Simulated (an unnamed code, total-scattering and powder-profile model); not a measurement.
**Local structure from G(r)**

The sample is crystalline MgAgCl3. Simulated PDF in the usual small-box form: Gaussian pair peaks weighted by bi bj/⟨b⟩² (atomic numbers for X-rays), the baseline −4πρ₀r, resolution damping and a Fourier cut at Qmax. Settings: X-ray weights (bi = Z), Uiso Ag 0.0039, Cl 0.0048, Mg 0.0053 Å², Qmax 27 Å⁻¹, Qdamp 0.02 Å⁻¹, Qbroad 0.017 Å⁻¹, δ₂ 1 Å², r up to 20.0 Å.

```text
 0.90  -0.53   1.00  -0.53   1.10  -0.65   1.20  -0.65
 1.30  -0.73   1.40  -0.79   1.50  -0.81   1.60  -0.93
 1.70  -0.91   1.80  -1.04   1.90  -1.03   2.00  -1.13
 2.10  -1.17   2.20  -1.08   2.30  -0.47   2.40   0.50
 2.50  -0.27   2.60  -1.21   2.70  -1.48   2.80  -1.61
 2.90  -1.54   3.00  -1.79   3.10  -1.55   3.20  -1.07
 3.30   4.77   3.40  11.70   3.50   6.91   3.60  -0.50
 3.70  -1.90   3.80  -2.15   3.90  -2.13   4.00  -1.61
 4.10   0.34   4.20   1.38   4.30  -0.73   4.40  -2.26
 4.50  -2.41   4.60  -2.35   4.70   0.24   4.80   4.20
 4.90   2.62   5.00  -1.79   5.10  -2.65   5.20  -2.49
 5.30  -1.08   5.40   0.07   5.50  -1.45   5.60  -2.53
 5.70  -2.08   5.80   4.67   5.90  11.90   6.00   6.61
 6.10  -1.51   6.20  -3.25   6.30  -3.50   6.40  -3.59
 6.50  -3.50   6.60  -3.29   6.70   0.39   6.80   5.85
 6.90   3.58   7.00  -2.28   7.10  -2.62   7.20  -1.53
 7.30  -1.66   7.40  -2.76   7.50   0.51   7.60   7.03
 7.70   4.76   7.80  -1.31   7.90  -0.95   8.00   1.33
 8.10  -0.91   8.20  -2.65   8.30  -0.01   8.40   0.24
 8.50  -2.65   8.60  -3.58   8.70  -2.78   8.80  -2.78
 8.90   3.42   9.00  13.82   9.10   9.98   9.20  -1.27
 9.30  -4.73   9.40  -5.07   9.50  -4.33   9.60  -2.23
 9.70  -2.14   9.80  -3.32   9.90  -2.53  10.00  -2.12
10.10   0.12  10.20   6.54  10.30   5.19  10.40  -0.67
10.50  -1.09  10.60  -1.36  10.70   2.60  10.80   6.65
10.90   1.15  11.00  -2.64  11.10  -2.80  11.20  -1.48
11.30   1.69  11.40  -0.94  11.50  -4.86  11.60  -5.63
11.70  -1.46  11.80   4.59
```
(pairs of r in Å and G in Å⁻²)

Q: Which pairs make the first peaks, at what distances and how many?

| maximum (Å) | G (Å⁻²) | heaviest pairs near it |
| --- | --- | --- |
| 2.41 | 0.5 | Cl–Mg 2.413 Å, 2 per Cl on average |
| 3.41 | 11.8 | Ag–Cl 3.412 Å, 12 per Ag on average; Cl–Cl 3.412 Å, 8 per Cl on average |
| 4.18 | 1.5 | Ag–Mg 4.179 Å, 8 per Ag on average |

Weights bi bj/⟨b⟩² an atom pair: Ag–Ag 4.56, Ag–Cl 1.65, Ag–Mg 1.17, Cl–Cl 0.60, Cl–Mg 0.42, Mg–Mg 0.30.

Below the shortest distance G follows −4πρ₀r with ρ₀ = 0.0445 Å⁻³, a slope of -0.559 Å⁻³. The cut at Qmax adds ripples of period 2π/Qmax = 0.23 Å.

The structure:

Space group Pm-3m (no. 221), a = 4.8259 Å.

```csv
site,atom,x,y,z
1a,Ag,0,0,0
3c,Cl,1/2,1/2,0
1b,Mg,1/2,1/2,1/2
```

The structure is made up (other elements in a known structure type) and was relaxed with DFT (PBEsol) in that symmetry; it need not be stable.

Run time: 3.7 s on 4 threads of Intel Xeon Platinum 8559C (Emerald Rapids), shared host (unnamed code, cell relaxation, PBEsol, MgAgCl3, 5 atoms, k-mesh 6×6×6, cutoff 420 eV).

[Logs are printed without paths, hosts, clocks, repeated set-up lines and the standing remarks that a program may print on its own settings, such as how far it seeks lower states.]

[A formula made up here can match a known compound.]
